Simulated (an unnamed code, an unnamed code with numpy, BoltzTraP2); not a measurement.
# Strain and the band edges of NaCuBr2 (invented, CuAu-ordered zincblende type)

Wanted: volume and shear deformation potentials of NaCuBr2 (invented, CuAu-ordered zincblende type), with elastic constants from the same runs. The cell was relaxed beforehand at this level; its volume lies 2.3 % under that of the starting entry.

Main program and level: unnamed code; DFT PBE, scalar-relativistic, plane waves, PAW.

This is a report of a sequence of runs, with most program output left out.

### Step 1. Starting point

The structure is tetragonal, space group P-4m2 (No. 115). Conventional cell: a = 4.297 Å, b = 4.297 Å, c = 6.278 Å, α = 90.00°, β = 90.00°, γ = 90.00°. Nearest to Na lie 4 Br at 2.83 Å. Cu has 4 Br at 2.51 Å nearest. Nearest to Br lie 2 Cu at 2.51 Å and 2 Na at 2.83 Å. Farther neighbours and most contacts between anions are not listed.

### Step 2. Tight relaxation

The runs that follow take small differences, which need a base closer to rest than an ordinary relaxation gives.

input.yaml

```yaml
crystal:
  lattice:
    - [4.2966421169, 0.0, 0.0]
    - [0.0, 4.2966421169, 0.0]
    - [0.0, 0.0, 6.2775006138]
  atoms:
    - { symbol: Na, position: [0.0, 0.0, 0.0] }
    - { symbol: Cu, position: [0.5, 0.5, 0.5] }
    - { symbol: Br, position: [0.0, 0.5, 0.2944234962] }
    - { symbol: Br, position: [0.5, 0.0, 0.7055765038] }
kpoints:
  mp_grid: { grid: [6, 6, 6] }
hamiltonian:
  xc: pbe
scf:
  occupations: { method: fixed }
output:
  forces: true
  stress: true
  eigenvalues: true
relax:
  adjacent_minimum: "off"
  f_tol: 0.001
  max_steps: 60
  cell: { stress_tol: 0.01 }
```

Started as:

```sh
> dft run input.yaml --threads 2 --pin off --max-ram 5120MiB --backend cpu --events-out ev --progress --plain --runs-dir out
```

Elapsed: 17 s, on 2 threads of Arm Neoverse V2, shared host; peak memory 0.41 GiB; 34 s of CPU time.

Little changed from the start: no atom moved by 0.005 Å and no cell edge by 0.1 %.

This step gave:

```yaml
free_energy: -13681.3998 eV
pressure: -7.13e-4 GPa
energy_per_atom: -3420.3499 eV
volume_per_atom: 28.97 Å³
vbm_k: 0, 0, 0
cbm_k: 0, 0, 0
gap_on_the_ground_state_mesh: 1.272 eV
direct_gap_on_the_ground_state_mesh: 1.272 eV
```

### Step 3. Effective masses

Central differences along 13 directions give the curvature at each extremum. Two step lengths are used, which the caption names.

input.yaml

```yaml
crystal:
  lattice:
    - [4.2965483285, 0.0, 0.0]
    - [0.0, 4.2965483285, 0.0]
    - [0.0, 0.0, 6.2769176104]
  atoms:
    - { symbol: Na, position: [0.0, 0.0, 0.0] }
    - { symbol: Cu, position: [0.5, 0.5, 0.5] }
    - { symbol: Br, position: [0.0, 0.5, 0.2943461233] }
    - { symbol: Br, position: [0.5, 0.0, 0.7056538767] }
kpoints:
  mp_grid: { grid: [6, 6, 6] }
hamiltonian:
  xc: pbe
scf:
  occupations: { method: gaussian, width: 0.01 }
  n_extra_bands: 10
output:
  eigenvalues: true
  eigenstates:
    kpoints:
      - [0.0, 0.0, 0.0]
      - [0.005470535, 0.0, 0.0]
      - [0.0, 0.005470535, 0.0]
      - [0.0, 0.0, 0.00799202]
      - [0.003868253, 0.003868253, 0.0]
      - [0.003868253, -0.003868253, 0.0]
      - [0.003868253, 0.0, 0.005651211]
      - [0.003868253, 0.0, -0.005651211]
      [... 151 more points cut here ...]
checkpoint:
  read: start.run
  write: ck
  compress: false
  write_wavefunctions: false
  write_every: 100000
```

Run time: 26 s. Hardware: 2 threads; peak memory 0.52 GiB; 52 s of CPU time.

This step gave:

```yaml
free_energy: -13681.4000 eV
energy_per_atom: -3420.3500 eV
gap: 1.272 eV
least_direct_gap_at_the_extrema: 1.272 eV
```

Principal masses from central differences at 0.008 and 0.03 1/Å; none where several bands meet, where no mass tensor could be fitted or where the gap at the point is too small for a parabola. Band extrema:

| band | point | k1 | k2 | k3 | valleys in the zone | degeneracy | E - E_VBM (eV) | direct gap there (eV) | m1 (m_e) | m2 (m_e) | m3 (m_e) | DOS mass of one valley (m_e) | conductivity mass (m_e) | non-parabolicity (1/eV) |
| --- | --- | --- | --- | --- | --- | --- | --- | --- | --- | --- | --- | --- | --- | --- |
| conduction | Γ | 0 | 0 | 0 | 1 | 1 | 1.272 | 1.272 | 0.286 | 0.286 | 0.306 | 0.293 | 0.293 | - |
| valence | Γ | 0 | 0 | 0 | 1 | 2 | 0 | 1.272 | - | - | - | - | - | - |
| valence | R | 0 | -0.5 | -0.5 | 2 | 1 | -0.1045 | 2.848 | - | - | - | - | - | - |

The refined gap is 1.272 eV, within a few meV of the value on the ground-state mesh.

### Step 4. Strained cell: uniform, +0.5 %

Uniform scaling of the cell gives the volume potentials and the stiffness against it.

The cell differs from the one that the last finished run ended in (a 4.297 → 4.318 Å, b 4.297 → 4.318 Å, c 6.277 → 6.308 Å).

input.yaml

```yaml
crystal:
  lattice:
    - [4.3180310702, 0.0, 0.0]
    - [0.0, 4.3180310702, 0.0]
    - [0.0, 0.0, 6.3083021984]
  atoms:
    - { symbol: Na, position: [0.0, 0.0, 0.0] }
    - { symbol: Cu, position: [0.5, 0.5, 0.5] }
    - { symbol: Br, position: [0.0, 0.5, 0.2943461233] }
    - { symbol: Br, position: [0.5, 0.0, 0.7056538767] }
kpoints:
  mp_grid: { grid: [6, 6, 4] }
hamiltonian:
  xc: pbe
scf:
  occupations: { method: gaussian, width: 0.01 }
  n_extra_bands: 8
output:
  forces: true
  stress: true
  eigenvalues: true
  eigenstates: { kpoints: [[0.0, 0.0, 0.0], [0.0, 0.0, 0.0]] }
  write_potential: true
  volumetric_format: npy
relax:
  adjacent_minimum: "off"
  f_tol: 0.002
  max_steps: 30
```

The job ended after 13 s (2 threads; peak memory 0.4 GiB).

Hardly anything moved in the relaxation; the energy changed by under 0.2 meV an atom.

From the run's Fermi level; bands 1 to 21 are filled. Levels at the listed points:

| k1 | k2 | k3 | band 19 (eV) | band 20 (eV) | band 21 (eV) | band 22 (eV) | band 23 (eV) | band 24 (eV) |
| --- | --- | --- | --- | --- | --- | --- | --- | --- |
| 0 | 0 | 0 | -0.6244 | -0.6234 | -0.6234 | 0.6234 | 2.929 | 4.073 |
| 0 | 0 | 0 | -0.6244 | -0.6234 | -0.6234 | 0.6234 | 2.929 | 4.073 |

The pressure is -0.35 GPa.

### Step 5. Strained cell: uniform, -0.5 %

The same strain reversed: the difference of the two runs gives the linear term.

The cell differs from the one that the last finished run ended in (a 4.318 → 4.275 Å, b 4.318 → 4.275 Å, c 6.308 → 6.246 Å).

input.yaml: that of step 4 with these lines changed.

```diff
@@ -2,5 +2,5 @@
   lattice:
-    - [4.3180310702, 0.0, 0.0]
-    - [0.0, 4.3180310702, 0.0]
-    - [0.0, 0.0, 6.3083021984]
+    - [4.2750655869, 0.0, 0.0]
+    - [0.0, 4.2750655869, 0.0]
+    - [0.0, 0.0, 6.2455330223]
   atoms:
```

Run time: 13 s. Hardware: 2 threads; peak memory 0.39 GiB.

Step by step:

| step | energy less that of the first step (eV) | largest force component (eV/Å) |
| --- | --- | --- |
| 1 | 0.0000 | 0.0249 |
| 2 | -0.0001 | 0.0043 |
| 3 | -0.0001 | 0.0000 |

The run keeps the 8 symmetry operations that it works with, so distortions that break them were not tested.

Final coordinates:

```
Na Cu Br
1.0
     4.27507    0.00000    0.00000
     0.00000    4.27507    0.00000
     0.00000    0.00000    6.24553
Na Cu Br
1 1 2
Direct
  0.00000 0.00000 0.00000
  0.50000 0.50000 0.50000
  0.00000 0.50000 0.29354
  0.50000 0.00000 0.70646
```

From the run's Fermi level; bands 1 to 21 are filled. Levels at the listed points:

| k1 | k2 | k3 | band 19 (eV) | band 20 (eV) | band 21 (eV) | band 22 (eV) | band 23 (eV) | band 24 (eV) |
| --- | --- | --- | --- | --- | --- | --- | --- | --- |
| 0 | 0 | 0 | -0.6528 | -0.6489 | -0.6489 | 0.6488 | 2.881 | 4.12 |
| 0 | 0 | 0 | -0.6528 | -0.6489 | -0.6489 | 0.6488 | 2.881 | 4.12 |

The pressure is 0.37 GPa.

First to last step the energy falls by 0.000 eV; the largest move, 0.005 Å, is that of Br3 and 1 other atom alike.

### Step 6. Strained cell: along x, +0.5 %

A stretch along x gives the potentials and stresses for that axis.

The cell differs from the one that the last finished run ended in (a 4.275 → 4.318 Å, b 4.275 → 4.297 Å, c 6.246 → 6.277 Å).

input.yaml: that of step 5 with these lines changed.

```diff
@@ -2,5 +2,5 @@
   lattice:
-    - [4.2750655869, 0.0, 0.0]
-    - [0.0, 4.2750655869, 0.0]
-    - [0.0, 0.0, 6.2455330223]
+    - [4.3180310702, 0.0, 0.0]
+    - [0.0, 4.2965483285, 0.0]
+    - [0.0, 0.0, 6.2769176104]
   atoms:
```

The job ended after 26 s (2 threads; peak memory 0.43 GiB; 52 s of CPU time).

Hardly anything moved in the relaxation; the energy changed by under 0.2 meV an atom.

From the run's Fermi level; bands 1 to 21 are filled. Levels at the listed points:

| k1 | k2 | k3 | band 19 (eV) | band 20 (eV) | band 21 (eV) | band 22 (eV) | band 23 (eV) | band 24 (eV) |
| --- | --- | --- | --- | --- | --- | --- | --- | --- |
| 0 | 0 | 0 | -0.6381 | -0.6342 | -0.631 | 0.631 | 2.911 | 4.08 |
| 0 | 0 | 0 | -0.6381 | -0.6342 | -0.631 | 0.631 | 2.911 | 4.08 |

### Step 7. Strained cell: along x, -0.5 %

The cell differs from the one that the last finished run ended in (a 4.318 → 4.275 Å).

input.yaml: that of step 6 with these lines changed.

```diff
@@ -2,3 +2,3 @@
   lattice:
-    - [4.3180310702, 0.0, 0.0]
+    - [4.2750655869, 0.0, 0.0]
     - [0.0, 4.2965483285, 0.0]
```

The job ended after 26 s (2 threads; peak memory 0.43 GiB; 52 s of CPU time).

Step by step:

| step | energy less that of the first step (eV) | largest force component (eV/Å) |
| --- | --- | --- |
| 1 | 0.0000 | 0.0208 |
| 2 | -0.0001 | 0.0084 |
| 3 | -0.0001 | 0.0053 |
| 4 | -0.0001 | 0.0001 |

The run keeps the 4 symmetry operations that it works with, so distortions that break them were not tested.

Final coordinates:

```xyz
4
Lattice="4.2751 0.0000 0.0000 0.0000 4.2965 0.0000 0.0000 0.0000 6.2769" Properties=species:S:1:pos:R:3 pbc="T T T"
Na    0.0000    0.0000    0.0028
Cu    2.1375    2.1483    3.1416
Br    0.0000    2.1483    1.8424
Br    2.1375    0.0000    4.4285
```

From the run's Fermi level; bands 1 to 21 are filled. Levels at the listed points:

| k1 | k2 | k3 | band 19 (eV) | band 20 (eV) | band 21 (eV) | band 22 (eV) | band 23 (eV) | band 24 (eV) |
| --- | --- | --- | --- | --- | --- | --- | --- | --- |
| 0 | 0 | 0 | -0.6461 | -0.6441 | -0.6372 | 0.6372 | 2.895 | 4.112 |
| 0 | 0 | 0 | -0.6461 | -0.6441 | -0.6372 | 0.6372 | 2.895 | 4.112 |

First to last step the energy falls by 0.000 eV; the largest move, 0.005 Å, is that of Br3.

### Step 8. Strained cell: along z, +0.5 %

A stretch along z gives the potentials and stresses for that axis.

The cell differs from the one that the last finished run ended in (a 4.275 → 4.297 Å, c 6.277 → 6.308 Å).

input.yaml: that of step 7 with these lines changed.

```diff
@@ -2,5 +2,5 @@
   lattice:
-    - [4.2750655869, 0.0, 0.0]
+    - [4.2965483285, 0.0, 0.0]
     - [0.0, 4.2965483285, 0.0]
-    - [0.0, 0.0, 6.2769176104]
+    - [0.0, 0.0, 6.3083021984]
   atoms:
```

Wall time 9.1 s (2 threads); peak memory 0.39 GiB; 18 s of CPU time.

From the run's Fermi level; bands 1 to 21 are filled. Levels at the listed points:

| k1 | k2 | k3 | band 19 (eV) | band 20 (eV) | band 21 (eV) | band 22 (eV) | band 23 (eV) | band 24 (eV) |
| --- | --- | --- | --- | --- | --- | --- | --- | --- |
| 0 | 0 | 0 | -0.6362 | -0.6294 | -0.6294 | 0.6293 | 2.913 | 4.105 |
| 0 | 0 | 0 | -0.6362 | -0.6294 | -0.6294 | 0.6293 | 2.913 | 4.105 |

### Step 9. Strained cell: along z, -0.5 %

The cell differs from the one that the last finished run ended in (c 6.308 → 6.246 Å).

input.yaml: that of step 8 with these lines changed.

```diff
@@ -4,3 +4,3 @@
     - [0.0, 4.2965483285, 0.0]
-    - [0.0, 0.0, 6.3083021984]
+    - [0.0, 0.0, 6.2455330223]
   atoms:
```

Run time: 9 s. Hardware: 2 threads; peak memory 0.39 GiB.

From the run's Fermi level; bands 1 to 21 are filled. Levels at the listed points:

| k1 | k2 | k3 | band 19 (eV) | band 20 (eV) | band 21 (eV) | band 22 (eV) | band 23 (eV) | band 24 (eV) |
| --- | --- | --- | --- | --- | --- | --- | --- | --- |
| 0 | 0 | 0 | -0.6435 | -0.6435 | -0.6415 | 0.6415 | 2.896 | 4.088 |
| 0 | 0 | 0 | -0.6435 | -0.6435 | -0.6415 | 0.6415 | 2.896 | 4.088 |

### Step 10. Deformation potentials

Levels of different cells share no zero. Differences between bands need none; single edges are taken against the potential at the nuclei and a deep semicore band.

This step: DFT PBE, scalar-relativistic, plane waves, PAW (unnamed code with numpy post-processing).

This step gave:

| Item | Value |
| --- | --- |
| modulus for uniform scaling (Voigt) | 24.1 GPa |
| conduction volume potential | -3.26 eV, from the deepest semicore band |
| valence volume potential | -1.565 eV, from the deepest semicore band |
| longitudinal constants | 37.1, 37.1, 31.2 GPa, along x, y and z of the run's Cartesian frame, ions relaxed |
| bulk modulus | 24 GPa |
| volume deformation potential of the gap | -1.694 eV, dE_gap/dlnV |

Central differences at +-0.005; hydro per unit volume strain; mean over a degenerate set; potential at the nuclei: smooth potential under a Gaussian of 0.2 Å, mean over atoms; neither reference gives absolute potentials; axial rows are left out, since a level close to the edge can cross it under strain. Deformation, by row:

| strain | band | point | kx (Å⁻¹) | ky (Å⁻¹) | kz (Å⁻¹) | dE/d(strain), from the electrostatic potential at the nuclei (eV) | the same from the deepest semicore band (eV) | lowest branch less the mean (eV) | highest branch less the mean (eV) |
| --- | --- | --- | --- | --- | --- | --- | --- | --- | --- |
| hydro | conduction | Γ | 0 | 0 | 0 | -2.411 | -3.26 | - | - |
| hydro | valence | Γ | 0 | 0 | 0 | -0.717 | -1.565 | 0 | 0 |

One per cent more volume, by uniform scaling, moves the gap of 1.27 eV by -17 meV.

### Step 11. Summary of results

```json
{"modulus for uniform scaling (Voigt)": "24.1 GPa", "conduction volume potential": "-3.26 eV, from the deepest semicore band", "valence volume potential": "-1.565 eV, from the deepest semicore band", "longitudinal constants": "37.1, 37.1, 31.2 GPa, along x, y and z of the run's Cartesian frame, ions relaxed", "bulk modulus": "24 GPa", "volume deformation potential of the gap": "-1.694 eV, dE_gap/dlnV"}
```

In words: The gap changes by -1.69 eV per unit of uniform volume strain; no pressure coefficient is given, since the simple scheme used here fails for monoclinic and triclinic cells, for very soft cells and where levels near the edge can cross. Uniform shrinking of the cell opens the gap. Differences between bands need no reference. Shifts of a single edge depend on the reference, and neither one used here is absolute. Spin–orbit coupling is left out, which can shift and split bands of the heavier elements. The structure was built on a prototype and is not known to exist; its stability against other structures was not tested.

[Launcher and loader lines and one remark on files are left out of these logs.]

[Logs are printed without paths, hosts, clocks, repeated set-up lines and the standing remarks that a program may print on its own settings, such as how far it seeks lower states.]

[Hosts, paths, dates, database ids (printed as entryN), source tags and the programs' standing remarks are cut or masked in the printed files.]
